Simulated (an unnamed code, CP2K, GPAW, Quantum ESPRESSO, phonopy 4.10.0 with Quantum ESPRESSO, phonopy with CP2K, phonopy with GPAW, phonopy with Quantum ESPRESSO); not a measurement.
# PbS2 (P-6m2): frozen phonons in the unit cell

Aim: the zone-centre modes of PbS2 (P-6m2) from the forces on displaced atoms, in more than one program.

Main program and level: Quantum ESPRESSO 7.5; DFT LDA, scalar-relativistic, plane waves, JTH PAW pseudopotentials (first level).

## Step 1: Starting point

The cell holds 3 atoms: 1 Pb and 2 S. Cell: a = 3.820 Å, b = 3.820 Å, c = 20.000 Å, α = 90.0°, β = 90.0°, γ = 120.0°. Vacuum lies along c.

## Step 2: A probe with smearing

A cheap run with smearing and empty bands tells whether the crystal has a gap, which sets the smearing width and the k meshes later on.

This step: DFT LDA, scalar-relativistic, plane waves, PAW; PAW set soft_1 (unnamed code).

input.yaml reads:

```yaml
crystal:
  lattice:
    - [3.82, 0.0, 0.0]
    - [-1.91, 3.30822, 0.0]
    - [0.0, 0.0, 20.0]
  atoms:
    - { symbol: Pb, position: [0.333333, 0.666667, 0.5] }
    - { symbol: S, position: [0.666667, 0.333333, 0.5775] }
    - { symbol: S, position: [0.666667, 0.333333, 0.4225] }
kpoints:
  mp_grid: { grid: [6, 6, 1] }
hamiltonian:
  xc: lda
  pseudopotentials: { kind: paw, paw: { folder: soft_1 }, xc_functional: pbe }
scf:
  occupations: { method: gaussian, width: 0.1 }
output:
  forces: true
  stress: true
  eigenvalues: true
```

The run is started by

```sh
$ dft run input.yaml --threads 2 --pin off --max-ram 5120MiB --backend cpu --events-out ev --progress --plain --runs-dir out
```

Numbers of over 12 decimals in the logs are rounded to 6 here.

Output:

```text
Warning: the atoms were moved onto the symmetric positions of the space group found under crystal.symmetry.tolerance 1.0e-5 (fractional; no operation is sought that the atoms, as they stand in a round, miss by more than twice it, and no atom is moved by as much as it), and the run uses the moved positions. Before a round's move an operation carried an atom to 5.09e-6 Å from where it should land, the largest such dist [...]
Engine: dft, aarch64-unknown-linux-gnu
Pseudopotentials: kind: paw
Pseudopotential: Pb, paw, valence charge 14, recommended cutoff 420 eV (normal), soft_1/Pb.paw
Pseudopotential: S, paw, valence charge 6, recommended cutoff 420 eV (normal), soft_1/S.paw
Functional definition: SPW92
  exchange = slater_x
  correlation = pw_c
Crystal: 3 atoms, lattice volume = 252.748 Å³
Basis set: ecut = 420 eV, 4951 PW (Γ)
Bands: 17, of which v1, the nominal top of the filled ones, is band 13 counted from 1 (12 counted from 0)
[...]
E_core_change = 0.228771  (= ΣΔE_core)
  E_smearing   = -0.019515  (= −TS)
  E_closure    = 0.000000  (closes the sum)
  Σ components = -13342.110656   (vs F -13342.110656, Δ=0.00e0)
--- Forces (eV/Å), atoms counted from 1 ---
  atom   1  Pb     0.00000000     0.00000000     0.00000000
  atom   2  S      0.00000000     0.00000000     0.90415846
  atom   3  S      0.00000000     0.00000000    -0.90415846
  max |Σ_I F_I| component: 2.22e-16 eV/Å
--- Stress (GPa, compression-positive) ---
       -0.943694       0.000000       0.000000
        0.000000      -0.943694       0.000000
        0.000000       0.000000       1.777934
  P = ⅓ Tr σ = -0.0365 GPa (-0.365 kbar)
--- Band table (eV; the first three rows and the last of 7) ---
  k-point 0: bands = [... 9 lower, -3.9474, -3.7160, -3.1310, -3.1178, -3.1178, 0.9457, 1.8072, 1.8072]
  k-point 1: bands = [... 9 lower, -4.3584, -4.2800, -3.4053, -3.2071, -2.1743, 0.9855, 1.9317, 2.3163]
  k-point 2: bands = [... 9 lower, -5.7003, -5.0255, -3.3735, -3.0338, -2.4371, 0.5804, 2.1962, 2.8370]
  k-point 6: bands = [... 9 lower, -6.0696, -5.7869, -4.5612, -2.7084, -1.8485, 0.5971, 3.6942, 3.9981]
[key lines of the parts left out:]
SCF converged after 9 iterations
Free energy (F): -13342.110656 eV
Fermi energy:    -2.731690 eV
```

Wall time 1.8 s (2 threads of Arm Neoverse V1, shared host); peak memory 0.36 GiB.

Numbers from this step:

```
gap on the k-mesh : 0 eV
area per atom     : 4.212 Å²
```

No gap opens on this mesh, so smearing is kept.

## Step 3: Relaxing the cell, Quantum ESPRESSO LDA

A level has its own equilibrium cell, which is sought here; levels that aren't relaxed below take the first one's cell. Plane waves with JTH PAW potentials: the basis doesn't move with the atoms and converges with the cutoff.

This step: DFT LDA, scalar-relativistic, plane waves, JTH PAW pseudopotentials (Quantum ESPRESSO 7.5).

relax.py reads:

```python
import os
import numpy as np
from ase.io import read, write
from ase.calculators.espresso import Espresso, EspressoProfile
from ase.constraints import FixSymmetry
from ase.optimize import BFGS
from ase.filters import FrechetCellFilter

def calculator(label):
    return Espresso(profile=EspressoProfile(command='mpirun -n 2 pw.x -nk 2', pseudo_dir=os.path.abspath('pseudo')), directory=label,
                    pseudopotentials={'Pb': 'Pb.upf', 'S': 'S.upf'}, kpts=(12, 12, 1),
                    input_data=dict(ecutwfc=54.0, ecutrho=270.0, occupations='smearing', smearing='fd', degauss=0.00735, conv_thr=1e-10,
                                    mixing_beta=0.7, electron_maxstep=200, tprnfor=True, tstress=True))

atoms = read('POSCAR')
atoms.set_constraint(FixSymmetry(atoms, symprec=1e-3))
atoms.calc = calculator('relax')
opt = BFGS(FrechetCellFilter(atoms, mask=[1, 1, 0, 0, 0, 1]), trajectory='relax.traj')
if not opt.run(fmax=0.002, steps=80):
    raise RuntimeError('relaxation not converged')
print('cell', atoms.cell.cellpar().round(4), 'volume per atom', round(atoms.get_volume() / len(atoms), 4))
```

POSCAR reads:

```
Pb S 
 1.0000000000000000
     3.8199999999999998    0.0000000000000000    0.0000000000000000
    -1.9099999999999999    3.3082199999999999    0.0000000000000000
     0.0000000000000000    0.0000000000000000   20.0000000000000000
 Pb  S  
   1   2
Direct
  0.3333330000000000  0.6666670000000000  0.5000000000000000
  0.6666670000000000  0.3333330000000000  0.5775000000000000
  0.6666670000000000  0.3333330000000000  0.4225000000000000
```

The run is started by

```sh
$ python relax.py
```

Output:

```text
[banners, grids, parts of the stress and lines that vanish by symmetry left out]
[clock times left out]
Step          Energy          fmax
BFGS:    0   -13276.335729        0.931175
BFGS:    1   -13276.365615        0.814211
BFGS:    2   -13276.476946        0.521920
BFGS:    3   -13276.494517        0.340376
[...]
BFGS:    7   -13276.509942        0.009397
BFGS:    8   -13276.509930        0.000498
cell [  3.6635   3.6635  20.      90.      90.     120.    ] volume per atom 77.4887
```

The steps of the relaxation:

```tsv
step	energy less that of the first step (eV)	largest force (eV/Å)	volume (Å³)
1	0.0000	0.9312	252.75
2	-0.0299	0.8142	251.58
3	-0.1412	0.5219	236.59
4	-0.1588	0.2455	238.91
5	-0.1645	0.1176	238.57
6	-0.1720	0.0373	235.87
7	-0.1741	0.0479	233.15
8	-0.1742	0.0094	232.50
9	-0.1742	0.0004	232.47
```

```tsv
cell as run	before	after	change
a (Å)	3.820	3.664	-4.1 %
b (Å)	3.820	3.664	-4.1 %
```

The atoms that moved most (Å, along periodic axes as changes of fractional coordinates times the final cell, across vacuum about the mean position):

```tsv
atom	dx	dy	dz	length
S2	0.000	0.000	0.112	0.112
S3	0.000	0.000	-0.112	0.112
```

Final coordinates:

```xyz
3
Lattice="3.6635 0.0000 0.0000 -1.8318 3.1727 0.0000 0.0000 0.0000 20.0000" Properties=species:S:1:pos:R:3
Pb    0.0000    2.1151   10.0000
S     1.8318    1.0576   11.6618
S     1.8318    1.0576    8.3382
```

Worked out from the results:

```yaml
area_per_atom: 3.874 Å²
```

The cutoff is raised for this step, since the stress converges more slowly than the forces and a low one would shrink the cell.

## Step 4: Displaced cells, Quantum ESPRESSO LDA (own cell)

At the zone centre all cells move alike, so single atoms of the unit cell are moved, by 0.01 Å along the few directions that symmetry leaves unlike. In this tall cell the chosen directions point almost along c, so the in-plane shifts are only some thousandths of an Å and the in-plane and shear modes carry more noise.

forces.py reads:

```python
import os
import numpy as np
from ase.io import read, write
from ase.calculators.espresso import Espresso, EspressoProfile
from glob import glob

def calculator(label):
    return Espresso(profile=EspressoProfile(command='mpirun -n 2 pw.x -nk 2', pseudo_dir=os.path.abspath('pseudo')), directory=label,
                    pseudopotentials={'Pb': 'Pb.upf', 'S': 'S.upf'}, kpts=(12, 12, 1),
                    input_data=dict(ecutwfc=40.0, ecutrho=200.0, occupations='smearing', smearing='fd', degauss=0.00735, conv_thr=1e-10,
                                    mixing_beta=0.7, electron_maxstep=200, tprnfor=True, tstress=False))

forces = []
for name in sorted(glob('POSCAR-*')):
    atoms = read(name, format='vasp')
    atoms.calc = calculator(name.replace('POSCAR', 'disp'))
    forces.append(atoms.get_forces())
    print(name, 'energy', round(atoms.get_potential_energy(), 6), 'eV  largest force', round(float(abs(forces[-1]).max()), 5), 'eV/A', flush=True)
np.save('forces.npy', np.array(forces))
```

POSCAR reads:

```
Pb S 
 1.0000000000000000
     3.6635283142702404    0.0000000000000000    0.0000000000000000
    -1.8317641821351205    3.1727085732078519    0.0000000000000000
     0.0000000000000000    0.0000000000000000   20.0000000000000000
 Pb  S  
   1   2
Direct
  0.3333333333333333  0.6666666666666666  0.5000000000000000
  0.6666666666666665  0.3333333333333334  0.5830915000000000
  0.6666666666666665  0.3333333333333334  0.4169085000000000
```

displace.py reads:

```python
import phonopy
from phonopy.interface.calculator import read_crystal_structure, write_supercells_with_displacements

cell, info = read_crystal_structure('POSCAR', interface_mode='vasp')
ph = phonopy.Phonopy(cell, supercell_matrix=[1, 1, 1], primitive_matrix='P')
ph.generate_displacements(distance=0.01)
write_supercells_with_displacements('vasp', ph.supercell, ph.supercells_with_displacements)
ph.save('phonopy_disp.yaml')
print(len(ph.supercells_with_displacements), 'displaced supercells of', len(ph.supercell), 'atoms')
```

The run is started by

```sh
$ python displace.py
$ python forces.py
```

Output:

```text
POSCAR-001 energy -13276.485379 eV  largest force 0.12147 eV/A
POSCAR-002 energy -13276.4856 eV  largest force 0.07979 eV/A
POSCAR-003 energy -13276.485549 eV  largest force 0.08703 eV/A
```

Hardware: 2 MPI ranks.

The largest force components lie between 0.080 and 0.12 eV/Å. The forces are taken at 40 Ry, well under the cutoff of the relaxation, so they carry a larger basis error.

## Step 5: Force constants by phonopy, Quantum ESPRESSO LDA (own cell)

Forces over shifts give the constants, symmetry fills in the rest, and the drift of the forces is removed so that the acoustic modes vanish at Γ.

phonons.py reads:

```python
import numpy as np
import phonopy

ph = phonopy.load('phonopy_disp.yaml', produce_fc=False, is_nac=False)
f = np.load('forces.npy')
ph.forces = f - f.mean(axis=1, keepdims=True)
ph.produce_force_constants()
ph.symmetrize_force_constants()
ph.run_qpoints([[0, 0, 0]])
print('THz', np.round(ph.qpoints.frequencies[0], 3))
ph.set_irreps([0, 0, 0], degeneracy_tolerance=0.05)
ph.show_irreps()
```

The run is started by

```sh
$ python phonons.py
```

Output:

```text
THz [-3.746 -3.746 -0.     0.     0.     4.96   4.96   7.851  9.066]

-------------------------------
  Irreducible representations
-------------------------------
q-point: [0. 0. 0.]
Point group: -6m2
Point group at q-point: -6m2

Original rotation matrices:

     1         2         3         4         5         6
 --------  --------  --------  --------  --------  --------
  1  0  0  -1  1  0   0 -1  0   1  0  0  -1  1  0   0 -1  0
  0  1  0  -1  0  0   1 -1  0   0  1  0  -1  0  0   1 -1  0
  0  0  1   0  0 -1   0  0  1   0  0 -1   0  0  1   0  0 -1

     7         8         9        10        11        12
 --------  --------  --------  --------  --------  --------
  0 -1  0   1  0  0  -1  1  0   0 -1  0   1  0  0  -1  1  0
 -1  0  0   1 -1  0   0  1  0  -1  0  0   1 -1  0   0  1  0
  0  0 -1   0  0  1   0  0 -1   0  0  1   0  0 -1   0  0  1

Transformation matrix:

 1.000 -0.000  0.000
 0.000  1.000  0.000
 0.000  0.000  1.000

Rotation matrices after transformation matrix:

     E        S3        C3        sgh       C3        S3
 --------  --------  --------  --------  --------  --------
  1  0  0  -1  1  0   0 -1  0   1  0  0  -1  1  0   0 -1  0
  0  1  0  -1  0  0   1 -1  0   0  1  0  -1  0  0   1 -1  0
  0  0  1   0  0 -1   0  0  1   0  0 -1   0  0  1   0  0 -1

    C'2       sgv       C'2       sgv       C'2       sgv
 --------  --------  --------  --------  --------  --------
  0 -1  0   1  0  0  -1  1  0   0 -1  0   1  0  0  -1  1  0
 -1  0  0   1 -1  0   0  1  0  -1  0  0   1 -1  0   0  1  0
  0  0 -1   0  0  1   0  0 -1   0  0  1   0  0 -1   0  0  1

Character table:

  1 (  -3.746): E''
    ( 2,   0.0) ( 1,   0.0) ( 1, 180.0) ( 2, 180.0) ( 1, 180.0) ( 1,   0.0)
    ( 0,   0.0) ( 0,   0.0) ( 0,   0.0) ( 0,   0.0) ( 0,   0.0) ( 0,   0.0)

  3 (  -0.000): Not found. Try adjusting tolerance value in IRREPS.
    ( 3,   0.0) ( 2, 180.0) ( 0,   0.0) ( 1,   0.0) ( 0,   0.0) ( 2, 180.0)
    ( 1, 180.0) ( 1,   0.0) ( 1, 180.0) ( 1,   0.0) ( 1, 180.0) ( 1,   0.0)

  6 (   4.960): E'
    ( 2,   0.0) ( 1, 180.0) ( 1, 180.0) ( 2,   0.0) ( 1, 180.0) ( 1, 180.0)
    ( 0,   0.0) ( 0,   0.0) ( 0,   0.0) ( 0,   0.0) ( 0,   0.0) ( 0,   0.0)

  8 (   7.851): A2''
    ( 1,   0.0) ( 1, 180.0) ( 1,   0.0) ( 1, 180.0) ( 1,   0.0) ( 1, 180.0)
    ( 1, 180.0) ( 1,   0.0) ( 1, 180.0) ( 1,   0.0) ( 1, 180.0) ( 1,   0.0)

  9 (   9.066): A1'
    ( 1,   0.0) ( 1,   0.0) ( 1,   0.0) ( 1,   0.0) ( 1,   0.0) ( 1,   0.0)
    ( 1,   0.0) ( 1,   0.0) ( 1,   0.0) ( 1,   0.0) ( 1,   0.0) ( 1,   0.0)
```

Worked out from the results:

```yaml
highest_optical_zone_centre_mode_no_lo_to_term: 302.4 cm⁻¹
lowest_optical_zone_centre_mode: -124.9 cm⁻¹
```

No LO-TO term; unit eigenvectors of the mass-weighted matrix. Modes at Γ, with each element's share of the kinetic energy (negative means imaginary):

```tsv
mode	frequency (cm⁻¹)	Pb %	S %
1	-124.9	0	100
2	-124.9	0	100
3	0.0	76	24
4	0.0	76	24
5	0.0	76	24
6	165.4	24	76
7	165.4	24	76
8	261.9	24	76
9	302.4	0	100
```

Displacements in mode 1 (-124.9 cm⁻¹), the largest set to 1:
```
Pb1  0.00  0.00  0.00
S2   0.27  1.00  0.00
S3  -0.27 -1.00  0.00
```

Displacements in mode 7 (165.4 cm⁻¹), the largest set to 1:
```
Pb1 -0.08 -0.31  0.00
S2   0.27  1.00  0.00
S3   0.27  1.00  0.00
```

The lowest optical mode at Γ is imaginary, 125i cm⁻¹.

## Step 6: Atoms to rest in the given cell, CP2K LDA DZVP-MOLOPT-SR-GTH

The cell is kept, and the atoms are brought to rest at this level, so that the force constants belong to its own geometry. Gaussian orbitals (DZVP-MOLOPT-SR-GTH) carry the states and a plane-wave grid the density; both limit the forces.

This step: DFT LDA, Gaussian and plane waves, DZVP-MOLOPT-SR-GTH basis, GTH pseudopotentials (CP2K 2026.2).

relax.py reads:

```python
import os
import numpy as np
from ase.io import read, write
from ase.units import Rydberg
from ase.calculators.cp2k import CP2K
from ase.constraints import FixSymmetry
from ase.optimize import BFGS

INP = '''&FORCE_EVAL
 &DFT
  &XC
   &XC_FUNCTIONAL PADE
   &END
  &END
  &MGRID
   REL_CUTOFF 60
  &END
  &QS
   EPS_DEFAULT 1E-12
  &END
  &KPOINTS
   SCHEME MONKHORST-PACK 15 15 1
   GAMMA_CENTERED T
  &END
  &SCF
   EPS_SCF 2E-8
   SCF_GUESS ATOMIC
   ADDED_MOS 8
   &DIAGONALIZATION
   &END
   &MIXING
    METHOD BROYDEN_MIXING
    ALPHA 0.2
    NBUFFER 10
   &END
   &SMEAR
    METHOD FERMI_DIRAC
    ELECTRONIC_TEMPERATURE 1160
   &END
  &END
 &END
&END'''

def calculator(label):
    return CP2K(command='mpirun -n 2 cp2k.psmp -s', label=label, xc=None, basis_set='DZVP-MOLOPT-SR-GTH', basis_set_file='BASIS_MOLOPT',
                potential_file='GTH_POTENTIALS', pseudo_potential='GTH-PADE', cutoff=800 * Rydberg, max_scf=200,
                stress_tensor=False, print_level='MEDIUM', inp=INP)

atoms = read('POSCAR')
atoms.set_constraint(FixSymmetry(atoms, symprec=1e-3))
atoms.calc = calculator('relax')
opt = BFGS(atoms, trajectory='relax.traj')
if not opt.run(fmax=0.002, steps=80):
    raise RuntimeError('relaxation not converged')
print('cell', atoms.cell.cellpar().round(4), 'volume per atom', round(atoms.get_volume() / len(atoms), 4))
```

POSCAR is that of step 4.

The run is started by

```sh
$ python relax.py
```

Output:

```text
[clock times left out]
Step          Energy          fmax
BFGS:    0     -655.166615        0.091728
BFGS:    1     -655.166837        0.077367
BFGS:    2     -655.167375        0.001444
cell [  3.6635   3.6635  20.      90.      90.     120.    ] volume per atom 77.4887
```

Hardware: 2 MPI ranks.

The steps of the relaxation:

```tsv
step	energy less that of the first step (eV)	largest force (eV/Å)
1	0.0000	0.0917
2	-0.0002	0.0774
3	-0.0008	0.0014
```

The relaxed structure:

```xyz
3
Lattice="3.6635 0.0000 0.0000 -1.8318 3.1727 0.0000 0.0000 0.0000 20.0000" Properties=species:S:1:pos:R:3
Pb    0.0000    2.1151   10.0000
S     1.8318    1.0576   11.6535
S     1.8318    1.0576    8.3465
```

The free energy falls by 0.3 meV an atom, and the optimiser's largest gradient ends at 0.001 eV/Å.

## Step 7: Forces on displaced atoms, CP2K LDA DZVP-MOLOPT-SR-GTH

In this tall cell the chosen directions point almost along c, so the in-plane shifts are only some thousandths of an Å and the in-plane and shear modes carry more noise.

forces.py reads:

```python
import os
import numpy as np
from ase.io import read, write
from ase.units import Rydberg
from ase.calculators.cp2k import CP2K
from glob import glob

INP = '''&FORCE_EVAL
 &DFT
  &XC
   &XC_FUNCTIONAL PADE
   &END
  &END
  &MGRID
   REL_CUTOFF 60
  &END
  &QS
   EPS_DEFAULT 1E-12
  &END
  &KPOINTS
   SCHEME MONKHORST-PACK 15 15 1
   GAMMA_CENTERED T
  &END
  &SCF
   EPS_SCF 2E-8
   SCF_GUESS ATOMIC
   ADDED_MOS 8
   &DIAGONALIZATION
   &END
   &MIXING
    METHOD BROYDEN_MIXING
    ALPHA 0.2
    NBUFFER 10
   &END
   &SMEAR
    METHOD FERMI_DIRAC
    ELECTRONIC_TEMPERATURE 1160
   &END
  &END
 &END
&END'''

def calculator(label):
    return CP2K(command='mpirun -n 2 cp2k.psmp -s', label=label, xc=None, basis_set='DZVP-MOLOPT-SR-GTH', basis_set_file='BASIS_MOLOPT',
                potential_file='GTH_POTENTIALS', pseudo_potential='GTH-PADE', cutoff=800 * Rydberg, max_scf=200,
                stress_tensor=False, print_level='MEDIUM', inp=INP)

forces = []
for name in sorted(glob('POSCAR-*')):
    atoms = read(name, format='vasp')
    atoms.calc = calculator(name.replace('POSCAR', 'disp'))
    forces.append(atoms.get_forces())
    print(name, 'energy', round(atoms.get_potential_energy(), 6), 'eV  largest force', round(float(abs(forces[-1]).max()), 5), 'eV/A', flush=True)
    atoms.calc.close()
np.save('forces.npy', np.array(forces))
```

POSCAR reads:

```
Pb S 
 1.0000000000000000
     3.6635283142702404    0.0000000000000000    0.0000000000000000
    -1.8317641821351205    3.1727085732078519    0.0000000000000000
     0.0000000000000000    0.0000000000000000   20.0000000000000000
 Pb  S  
   1   2
Direct
  0.3333333333333332  0.6666666666666666  0.5000000000000000
  0.6666666666666665  0.3333333333333333  0.5826730000000000
  0.6666666666666665  0.3333333333333333  0.4173270000000001
```

displace.py is that of step 4.

The run is started by

```sh
$ python displace.py
$ python forces.py
```

Output:

```text
POSCAR-001 energy -655.166782 eV  largest force 0.11912 eV/A
POSCAR-002 energy -655.166974 eV  largest force 0.08257 eV/A
POSCAR-003 energy -655.166935 eV  largest force 0.08851 eV/A
```

Hardware: 2 MPI ranks.

Numbers from this step:

```yaml
net_force_left_over_by_displaced_cell: 0, 0, 0 eV/Å
```

The largest force components lie between 0.083 and 0.12 eV/Å.

(Part 1 of 2 ends here.)

[Host names and launcher messages were left out of these logs when they were recorded.]

[Logs are printed without paths, hosts, clocks, repeated set-up lines and the standing remarks that a program may print on its own settings, such as how far it seeks lower states.]

[Hosts, paths, dates, database ids (printed as entryN), source tags and the programs' standing remarks are cut or masked in the printed files.]
